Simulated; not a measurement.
# ScB (built on the sites of a database entry of LaIn): cost and accuracy of phonon frequencies, part 2 of 3

Wanted: the same phonon run on ScB (built on the sites of a database entry of LaIn) at several levels of theory.

DFT PBEsol, scalar-relativistic, plane waves, PAW (the session's first sound run).

So far. Step 4 (Relaxing to small forces for the phonons): The forces vanish by symmetry and the pressure is -0.005 GPa, within the tolerances set. The cell now holds 12.62 Å³/atom.

The structure was built from a prototype and need not be the compound's stable phase.

## (5) Phonons at this level, cutoff 420 eV, task phonons by linear response

Phonons at the base level, against which the other rungs are read.

The input, input.yaml:

```yaml
crystal:
  lattice:
    - [2.9329852254, 0.0, 0.0]
    - [0.0, 2.9329852254, 0.0]
    - [0.0, 0.0, 2.9329852254]
  atoms:
    - { symbol: Sc, position: [0.5, 0.5, 0.5] }
    - { symbol: B, position: [0.0, 0.0, 0.0] }
kpoints:
  mp_grid: { grid: [16, 16, 16] }
hamiltonian:
  xc: pbesol
scf:
  occupations: { method: methfessel_paxton, width: 0.2 }
output:
  eigenvalues: true
phonons:
  method: dfpt
  qmesh: [2, 2, 2]
  temperatures: { t_max: 1000, t_step: 50 }
  qpath:
    path:
      - [[0.0, 0.0, 0.0], [0.0, 0.5, 0.0], [0.5, 0.5, 0.0], [0.0, 0.0, 0.0], [0.5, 0.5, 0.5], [0.0, 0.5, 0.0]]
      - [[0.5, 0.5, 0.5], [0.5, 0.5, 0.0]]
    npoints: 10
```

Command:

```bash
> dft run input.yaml --threads 8 --pin off --max-ram 14336MiB --backend cpu --events-out ev --progress --plain --runs-dir out
```

Numbers of over 12 decimals in the logs are rounded to 6 here.

The program printed:

```text
[...]
Crystal: 2 atoms, lattice volume = 25.231 Å³
Basis set: ecut = 420 eV, 485 PW (Γ), exchange–correlation on 40×40×40 points (8 copies of the dense FFT grid, shifted against one another)
Bands: 11, of which v1, the nominal top of the filled ones, is band 7 counted from 1 (6 counted from 0)
Symmetry: 48 space group operations
k-points: 165 of 4096
[...]
SCF iter   1: F=—  HF=-2264.118896 eV  |F-HF|=—  |Δ(HF+E_count)|=         —  Δρ=1.23e-2  dr2=7.05e-2  ethr=1.77e-3  ⟨swp⟩=3.8  Hψ=8314  notcnv=0
[...]
SCF iter   7: F=-2264.101279 eV  HF=-2264.101279 eV  |F-HF|=9.09e-13  |Δ(HF+E_count)|=  9.23e-11  S|Δr|=    0.00e0  Δρ=6.54e-8  dr2=1.34e-12  ethr=1.00e-12  ⟨swp⟩=5.0  Hψ=6350  notcnv=0
[...]
SCF 1 converged in 7 iterations: F = -2264.101279 eV  dr2 = 1.34e-12
[...]
SCF iter   1: F=—  HF=-2264.101280 eV  |F-HF|=—  |Δ(HF+E_count)|=         —  Δρ=4.02e-7  dr2=1.95e-11  ethr=2.10e-8  ⟨swp⟩=3.0  Hψ=13307  notcnv=0
eigensolver tolerance schedule: the retry pair's looser diagonalisation over-reported the residual by 150807.30 of it (diagonalisation noise at an unbounded share of the residual, at the tolerance the schedule requests for it); recorded, not acted on — ethr = c·dr2/N_el stays at c = 1.0e-1
[...]
SCF iter   2: F=—  HF=-2264.101279 eV  |F-HF|=—  |Δ(HF+E_count)|=   1.09e-6  S|Δr|=    0.00e0  Δρ=2.74e-7  dr2=9.60e-12  ethr=1.00e-12  ⟨swp⟩=1.4  Hψ=5769  notcnv=0
SCF iter   3: F=-2264.101279 eV  HF=-2264.101279 eV  |F-HF|=1.82e-12  |Δ(HF+E_count)|=  4.55e-12  S|Δr|=    0.00e0  Δρ=1.53e-7  dr2=2.62e-12  ethr=1.00e-12  ⟨swp⟩=1.0  Hψ=4290  notcnv=0
SCF 2 converged in 3 iterations: F = -2264.101279 eV  dr2 = 2.62e-12
phonons: the bands overlap, so this run is a metal and interpolates without the dipole-dipole term. If the crystal is really an insulator or semiconductor, its LO-TO splitting is missing
NSCF: frozen V_eff on 165 k-points
[...]
DFPT response loops at q = (0, 0, 0) (fractional): preconditioner auto → Kerker (q_TF=auto, 2.473 Å⁻¹) (partly filled bands, converged f_vac=0.000); β = 1.00, the filter's whole step (`scf.mixing.beta` (0.50) is not read by the response loops under this deck's `scf.mixing.preconditioner`; to damp them name `kerker` or `kerker_dos`, under which they read `scf.mixing.beta`, and type it under 1.00, their step now; both keys bind the ground state too); Broyden in place of MSR1
[...]
SCF converged after 7 iterations
[...]
Free energy (F): -2264.101279 eV
[...]
Internal energy: -2264.102145 eV  (E = F + TS)
E sigma→0 (E₀):  -2264.101495 eV
Entropy (-TS):   0.000867 eV (0.433 meV/atom)
Fermi energy:    12.274548 eV
[...]
--- Band table (eV; the first three rows and the last of 165) ---
  k-point 0: bands = [... 3 lower, -14.9166, 2.4617, 11.7189, 11.7189, 15.1043, 15.1043, 15.1043, 16.5271]
  k-point 1: bands = [... 3 lower, -14.9141, 2.5333, 11.6421, 11.7501, 14.8794, 14.8794, 15.0782, 16.5363]
  k-point 2: bands = [... 3 lower, -14.9071, 2.7445, 11.3694, 11.8405, 14.4322, 14.4322, 15.0912, 16.5625]
  k-point 164: bands = [... 3 lower, -15.3559, 8.4377, 8.4377, 8.4377, 9.9535, 17.8874, 17.8874, 19.5321]
--- Phonons (Γ-DFPT): 2 representative perturbations + reference (Σ response iterations 6) ---
  ASR residual: 1.969e-5 → 0.000e0 eV/Å²; symmetrization residual: 2.363e-7 eV/Å²
  ASR residual per site (eV/Å²): 4.93e-6 1.97e-5
  Γ frequencies (cm⁻¹): 0.00 0.00 0.00 349.53 349.53 349.53
--- Phonons (arbitrary-q DFPT): 4 irreducible q on the 2×2×2 mesh ---
  q = [0.0000, 0.0000, 0.0000] (star 1, of the zone-centre solve; hermiticity 1.21e-7, symmetrization 1.62e-12): 0.00 0.00 0.00 349.53 349.53 349.53
  q = [0.0000, 0.0000, -0.5000] (star 3, 4 solved perturbations in 2268 linear systems a pass and spin channel, the states on 729 of 4096 k-point pairs; hermiticity 4.61e-8, symmetrization 5.89e-8): 172.85 172.85 341.77 342.29 342.29 446.79
[...]
q = [-0.5000, -0.5000, -0.5000] (star 1, 2 solved perturbations on 405 of 4096 k-point pairs; hermiticity 1.89e-10, symmetrization 9.43e-11): 305.54 305.54 305.54 484.05 484.05 484.05
  sum rule: each row above includes the acoustic sum rule's correction from the zone centre's row sums; it moved no ω² by more than (0.70 cm⁻¹)²
  mesh force constants: q→R imaginary residual 2.79e-17; ASR residual 1.969e-5 → 0.000e0 eV/Å²; symmetrization residual 1.421e-14 eV/Å²
  interpolated dispersion: 62 rows × 6 modes
  density of states and harmonic sums: on the 22×22×22 q-mesh, interpolated from the force constants of a 2×2×2 supercell (no non-analytic term)
  largest difference from the sums on the solved wave vectors: F 4.16e-2 eV, S 7.39e-5 and C_V 3.23e-5 eV/K
  zero-point energy: 0.113849 eV/cell   skipped modes (ω ≤ 0): 3   left out of the sums: 4.70e-5 of the cell's modes: C_V's classical limit lies that fraction below 3 k_B per atom; for a crystal, a wire or a layer, F and S can be off by more, and a phonons.interpolated_qmesh denser along its periods is the remedy for the sampling
```

Elapsed: 17 s, on 8 threads of Arm Neoverse V2, shared host; peak memory 0.87 GiB.

Numbers from this step:

| Property | Result |
| --- | --- |
| sum-rule residual before enforcement | 1.97e-5 eV/Å² |
| lowest frequency on the path | 0 cm⁻¹ |
| point group | m-3m |
| highest frequency on the path or at a solved wavevector | 519.1 cm⁻¹ |
| mean frequency | 306.1 cm⁻¹ |
| highest optical mode at the zone centre (no LO-TO term) | 349.5 cm⁻¹ |
| lowest optical zone-centre mode | 349.5 cm⁻¹ |
| lowest mode on the q mesh (acoustic modes at Γ apart) | 86.8 cm⁻¹ |

Patterns of degenerate modes are one choice out of their space. The modes at Γ (shares of kinetic energy by element, %):

| mode | frequency (cm⁻¹) | symmetry | Sc % | B % |
| --- | --- | --- | --- | --- |
| 1 | 0.0 | acoustic | 81 | 19 |
| 2 | 0.0 | acoustic | 81 | 19 |
| 3 | 0.0 | acoustic | 81 | 19 |
| 4 | 349.5 | T1u | 19 | 81 |
| 5 | 349.5 | T1u | 19 | 81 |
| 6 | 349.5 | T1u | 19 | 81 |

Displacements in mode 4 (349.5 cm⁻¹), the largest set to 1:
```
Sc1  0.00  0.05 -0.24
B2   0.00 -0.19  1.00
```

Interpolated from a 2×2×2 q mesh, rough between the solved points. The phonon branches at the labelled points (cm⁻¹):

| point | branch 1 | branch 2 | branch 3 | branch 4 | branch 5 | branch 6 |
| --- | --- | --- | --- | --- | --- | --- |
| Γ | 0 | 0 | 0 | 350 | 350 | 350 |
| halfway | 120 | 120 | 240 | 347 | 347 | 402 |
| X | 173 | 173 | 342 | 342 | 342 | 447 |
| halfway | 137 | 158 | 212 | 363 | 465 | 484 |
| M | 87 | 140 | 140 | 382 | 519 | 519 |
| halfway | 129 | 131 | 236 | 354 | 404 | 449 |
| Γ | 0 | 0 | 0 | 350 | 350 | 350 |
| halfway | 173 | 189 | 189 | 434 | 434 | 441 |
| R | 306 | 306 | 306 | 484 | 484 | 484 |
| halfway | 142 | 218 | 241 | 414 | 477 | 490 |
| X | 173 | 173 | 342 | 342 | 342 | 447 |
| jump to R | 306 | 306 | 306 | 484 | 484 | 484 |
| halfway | 225 | 232 | 232 | 436 | 505 | 505 |
| M | 87 | 140 | 140 | 382 | 519 | 519 |

The phonon branches as a text plot (rows in cm⁻¹):

```
    508 |            *****                                  *****
    487 |           *     *                ***********    **
    465 |         **      ***            ****    **  ***   *
    443 |      *** *       ***          ***        *  * **  **
    422 |    **   *           *        *            *  *
    400 |   *                * *     ***             *        **
    379 |  *     *  *******   * *   *                 * *       *
    357 |****     **       ********* **                *
    335 |    *****                 **                   **
    314 |     *  *                            **        *
    292 |                                    *  **        *
    270 |    *    *                         *    ***   *   *
    249 |   *                              **     * *       *
    227 |          *       ****          **       *****      *
    205 |                 *    *     **    *          *
    184 |           *                  **          *   **     *
    162 |  *  *********  *          *  ****             **    **
    141 |    *     * *********  *                   *  *        *
    119 |   *       **    *  **      **              **        *
     97 | *           ****     *   *                            *
     76 |  *                    **  *
     54 |**
     32 |*                       * *
     11 |                         *
         Γ      X      M          Γ            R        X|R     M
```

Acoustic zeros apart, the lowest mode solved is real, 86.8 cm⁻¹.

## (6) Relaxation at the next level, cutoff 420 eV, level LDA, PAW

LDA is the simplest rung. It overbinds, so a smaller cell is to be expected. The cell is relaxed at this level first, starting from the base cell; the level goes from PBEsol, PAW to LDA, PAW.

This step: DFT LDA, scalar-relativistic, plane waves, PAW.

input.yaml, the sections that differ from step 5:

```yaml
hamiltonian:
  xc: lda
output:
  forces: true
  stress: true
  eigenvalues: true
relax:
  adjacent_minimum: "off"
  f_tol: 0.001
  max_steps: 60
  cell: { stress_tol: 0.01 }
# crystal, kpoints, scf: as in step 5
# phonons: removed
```

The program printed:

```text
[...]
Crystal: 2 atoms, lattice volume = 25.231 Å³
Basis set: ecut = 420 eV, 485 PW (Γ)
Bands: 11, of which v1, the nominal top of the filled ones, is band 7 counted from 1 (6 counted from 0)
Symmetry: 48 space group operations
[...]
k-points: 165 of 4096
[...]
k-point 164: bands = [... 3 lower, -14.9564, 8.5731, 8.5731, 8.5731, 10.3980, 18.2843, 18.2843, 20.1258]
--- Relaxed structure (5 steps of the walk, 5 accepted, 2 SCFs on fresh bases) ---
[...]
cell:  # Å, volume = 24.4542 Å³
    - [2.902581, 0, 0]
    - [0, 2.902581, 0]
    - [0, 0, 2.902581]
  atoms:
    - { symbol: Sc, position: [0.500000, 0.500000, 0.500000] }
    - { symbol: B, position: [0, 0, 0] }
[key lines of the parts left out:]
SCF converged after 4 iterations
Free energy (F): -2238.872455 eV
Fermi energy:    12.524584 eV
P = ⅓ Tr σ = -0.0001 GPa (-0.001 kbar)
```

It took 2.6 s on 8 threads; peak memory 0.38 GiB; 15 s of CPU time.

Step by step:

| step | energy less that of the first step (eV) | largest force component (eV/Å) | pressure (GPa) | volume (Å³) |
| --- | --- | --- | --- | --- |
| 1 | 0.0000 | 0.0000 | -4.11 | 25.23 |
| 2 | -0.0090 | 0.0000 | 1.86 | 24.14 |
| 3 | -0.0106 | 0.0000 | -0.08 | 24.47 |
| 4 | -0.0106 | 0.0000 | 0.00 | 24.46 |
| 5* | -0.0102 | 0.0000 | -0.02 | 24.46 |
| 6 | -0.0102 | 0.0000 | 0.00 | 24.45 |
| 7* | -0.0102 | 0.0000 | 0.00 | 24.45 |

Relaxation steps marked * repeat the geometry before them on a plane-wave basis chosen anew for their cell, so energy and pressure can jump there.

Forces are held to the 48 operations that the run works with; a distortion that breaks them can't arise in this run.

| conventional cell, symmetrised | before | after | change |
| --- | --- | --- | --- |
| a (Å) | 2.933 | 2.903 | -1.0 % |
| b (Å) | 2.933 | 2.903 | -1.0 % |
| c (Å) | 2.933 | 2.903 | -1.0 % |
| volume (Å³/atom) | 12.62 | 12.23 | -3.1 % |

The relaxed structure:

```xyz
2
Lattice="2.9026 0.0000 0.0000 0.0000 2.9026 0.0000 0.0000 0.0000 2.9026" Properties=species:S:1:pos:R:3 pbc="T T T"
Sc    1.4513    1.4513    1.4513
B     0.0000    0.0000    0.0000
```

This step gave:

```
pressure        : -1.00e-4 GPa
volume per atom : 12.23 Å³
```

The volume is 12.23 Å³/atom, -3.1 % against the base level.

## (7) Phonons at this level, cutoff 420 eV, task phonons by linear response (run 2)

Phonons at this level's own cell.

The input, input.yaml:

```yaml
crystal:
  lattice:
    - [2.9025811252, 0.0, 0.0]
    - [0.0, 2.9025811252, 0.0]
    - [0.0, 0.0, 2.9025811252]
  atoms:
    - { symbol: Sc, position: [0.5, 0.5, 0.5] }
    - { symbol: B, position: [0.0, 0.0, 0.0] }
kpoints:
  mp_grid: { grid: [16, 16, 16] }
hamiltonian:
  xc: lda
scf:
  occupations: { method: methfessel_paxton, width: 0.2 }
output:
  eigenvalues: true
phonons:
  method: dfpt
  qmesh: [2, 2, 2]
  temperatures: { t_max: 1000, t_step: 50 }
  qpath:
    path:
      - [[0.0, 0.0, 0.0], [0.0, 0.5, 0.0], [0.5, 0.5, 0.0], [0.0, 0.0, 0.0], [0.5, 0.5, 0.5], [0.0, 0.5, 0.0]]
      - [[0.5, 0.5, 0.5], [0.5, 0.5, 0.0]]
    npoints: 10
```

The program printed:

```text
[...]
Crystal: 2 atoms, lattice volume = 24.454 Å³
Basis set: ecut = 420 eV, 461 PW (Γ), exchange–correlation on 40×40×40 points (8 copies of the dense FFT grid, shifted against one another)
Bands: 11, of which v1, the nominal top of the filled ones, is band 7 counted from 1 (6 counted from 0)
Symmetry: 48 space group operations
k-points: 165 of 4096
[...]
k-point 164: bands = [... 3 lower, -14.9564, 8.5731, 8.5731, 8.5731, 10.3980, 18.2843, 18.2843, 20.1258]
[...]
ASR residual: 4.665e-5 → 0.000e0 eV/Å²; symmetrization residual: 4.440e-7 eV/Å²
  ASR residual per site (eV/Å²): 4.67e-5 5.17e-6
  Γ frequencies (cm⁻¹): 0.00 0.00 0.00 359.86 359.86 359.86
--- Phonons (arbitrary-q DFPT): 4 irreducible q on the 2×2×2 mesh ---
[...]
interpolated dispersion: 62 rows × 6 modes
[...]
[key lines of the parts left out:]
SCF converged after 7 iterations
Free energy (F): -2238.872456 eV
Fermi energy:    12.524583 eV
```

Elapsed: 16 s, on 8 threads; peak memory 0.86 GiB.

Patterns of degenerate modes are one choice out of their space. Modes at Γ, with each element's share of the kinetic energy:

| mode | frequency (cm⁻¹) | symmetry | Sc % | B % |
| --- | --- | --- | --- | --- |
| 1 | 0.0 | acoustic | 81 | 19 |
| 2 | 0.0 | acoustic | 81 | 19 |
| 3 | 0.0 | acoustic | 81 | 19 |
| 4 | 359.9 | T1u | 19 | 81 |
| 5 | 359.9 | T1u | 19 | 81 |
| 6 | 359.9 | T1u | 19 | 81 |

The highest optical mode at the zone centre (no LO-TO term) is 359.9 cm⁻¹, +10.3 cm⁻¹ against the base run, at a volume -3.1 % from the base. Acoustic zeros apart, the lowest mode solved is real, 92.7 cm⁻¹.

## (8) Relaxation at the next level, cutoff 420 eV, level PBE, PAW

PBE is the common GGA; it tends to give cells a little large. The cell is relaxed at this level first, starting from the base cell; the level goes from PBEsol, PAW to PBE, PAW.

This step: DFT PBE, scalar-relativistic, plane waves, PAW.

input.yaml, the sections that differ from step 7:

```yaml
crystal:
  lattice:
    - [2.9329852254, 0.0, 0.0]
    - [0.0, 2.9329852254, 0.0]
    - [0.0, 0.0, 2.9329852254]
  atoms:
    - { symbol: Sc, position: [0.5, 0.5, 0.5] }
    - { symbol: B, position: [0.0, 0.0, 0.0] }
hamiltonian:
  xc: pbe
output:
  forces: true
  stress: true
  eigenvalues: true
relax:
  adjacent_minimum: "off"
  f_tol: 0.001
  max_steps: 60
  cell: { stress_tol: 0.01 }
# kpoints, scf: as in step 7
# phonons: removed
```

The program printed:

```text
[...]
Crystal: 2 atoms, lattice volume = 25.231 Å³
Basis set: ecut = 420 eV, 485 PW (Γ), exchange–correlation on 40×40×40 points (8 copies of the dense FFT grid, shifted against one another)
Bands: 11, of which v1, the nominal top of the filled ones, is band 7 counted from 1 (6 counted from 0)
Symmetry: 48 space group operations
[...]
k-points: 165 of 4096
[...]
k-point 164: bands = [... 3 lower, -15.9155, 8.2340, 8.2340, 8.2340, 9.4439, 17.2854, 17.2854, 18.9949]
--- Relaxed structure (5 steps of the walk, 5 accepted, 2 SCFs on fresh bases) ---
[...]
cell:  # Å, volume = 26.0463 Å³
    - [2.964252, 0, 0]
    - [0, 2.964252, 0]
    - [0, 0, 2.964252]
  atoms:
    - { symbol: Sc, position: [0.5, 0.5, 0.5] }
    - { symbol: B, position: [0, 0, 0] }
[key lines of the parts left out:]
SCF converged after 4 iterations
Free energy (F): -2291.691608 eV
Fermi energy:    11.926141 eV
P = ⅓ Tr σ = -0.0001 GPa (-0.001 kbar)
```

Elapsed: 2.6 s, on 8 threads; peak memory 0.39 GiB; 16 s of CPU time.

Relaxation path:

| step | energy less that of the first step (eV) | largest force component (eV/Å) | pressure (GPa) | volume (Å³) |
| --- | --- | --- | --- | --- |
| 1 | 0.0000 | 0.0000 | 4.14 | 25.23 |
| 2 | -0.0080 | 0.0000 | -1.46 | 26.36 |
| 3 | -0.0096 | 0.0000 | -0.06 | 26.06 |
| 4 | -0.0096 | 0.0000 | 0.00 | 26.04 |
| 5* | -0.0103 | 0.0000 | 0.02 | 26.04 |
| 6 | -0.0103 | 0.0000 | 0.00 | 26.05 |
| 7* | -0.0103 | 0.0000 | 0.00 | 26.05 |

Relaxation steps marked * repeat the geometry before them on a plane-wave basis chosen anew for their cell, so energy and pressure can jump there.

The run keeps the 48 symmetry operations that it works with, so distortions that break them were not tested.

| conventional cell, symmetrised | before | after | change |
| --- | --- | --- | --- |
| a (Å) | 2.933 | 2.964 | +1.1 % |
| b (Å) | 2.933 | 2.964 | +1.1 % |
| c (Å) | 2.933 | 2.964 | +1.1 % |
| volume (Å³/atom) | 12.62 | 13.02 | +3.2 % |

Final coordinates:

```
Sc B
1.0
     2.96425    0.00000    0.00000
     0.00000    2.96425    0.00000
     0.00000    0.00000    2.96425
Sc B
1 1
Direct
  0.50000 0.50000 0.50000
  0.00000 0.00000 0.00000
```

The volume is 13.02 Å³/atom, +3.2 % against the base level.

The cell grew by 3.2 % in volume.

## (9) Phonons at this level, cutoff 420 eV, task phonons by linear response (run 3)

Phonons at this level's own cell.

The input, input.yaml:

```yaml
crystal:
  lattice:
    - [2.9642523983, 0.0, 0.0]
    - [0.0, 2.9642523983, 0.0]
    - [0.0, 0.0, 2.9642523983]
  atoms:
    - { symbol: Sc, position: [0.5, 0.5, 0.5] }
    - { symbol: B, position: [0.0, 0.0, 0.0] }
kpoints:
  mp_grid: { grid: [16, 16, 16] }
hamiltonian:
  xc: pbe
scf:
  occupations: { method: methfessel_paxton, width: 0.2 }
output:
  eigenvalues: true
phonons:
  method: dfpt
  qmesh: [2, 2, 2]
  temperatures: { t_max: 1000, t_step: 50 }
  qpath:
    path:
      - [[0.0, 0.0, 0.0], [0.0, 0.5, 0.0], [0.5, 0.5, 0.0], [0.0, 0.0, 0.0], [0.5, 0.5, 0.5], [0.0, 0.5, 0.0]]
      - [[0.5, 0.5, 0.5], [0.5, 0.5, 0.0]]
    npoints: 10
```

The program printed:

```text
[...]
Crystal: 2 atoms, lattice volume = 26.046 Å³
Basis set: ecut = 420 eV, 485 PW (Γ), exchange–correlation on 40×40×40 points (8 copies of the dense FFT grid, shifted against one another)
Bands: 11, of which v1, the nominal top of the filled ones, is band 7 counted from 1 (6 counted from 0)
Symmetry: 48 space group operations
k-points: 165 of 4096
[...]
k-point 164: bands = [... 3 lower, -15.9155, 8.2340, 8.2340, 8.2340, 9.4439, 17.2854, 17.2854, 18.9949]
[...]
ASR residual: 5.509e-5 → 0.000e0 eV/Å²; symmetrization residual: 2.410e-7 eV/Å²
  ASR residual per site (eV/Å²): 5.51e-5 9.48e-6
  Γ frequencies (cm⁻¹): 0.00 0.00 0.00 327.12 327.12 327.12
--- Phonons (arbitrary-q DFPT): 4 irreducible q on the 2×2×2 mesh ---
[...]
interpolated dispersion: 62 rows × 6 modes
[...]
[key lines of the parts left out:]
SCF converged after 7 iterations
Free energy (F): -2291.691608 eV
Fermi energy:    11.926141 eV
```

Elapsed: 17 s, on 8 threads; peak memory 0.88 GiB; 1.9 min of CPU time.

The highest optical mode at the zone centre (no LO-TO term) is 327.1 cm⁻¹, -22.4 cm⁻¹ against the base run, at a volume +3.2 % from the base. Acoustic zeros apart, the lowest mode solved is real, 75.3 cm⁻¹.

(Continued in part 3 of 3.)

[Logs are printed without paths, hosts, clocks, repeated set-up lines and the standing remarks that a program may print on its own settings, such as how far it seeks lower states.]

[Hosts, paths, dates, database ids (printed as entryN), source tags and the programs' standing remarks are cut or masked in the printed files.]
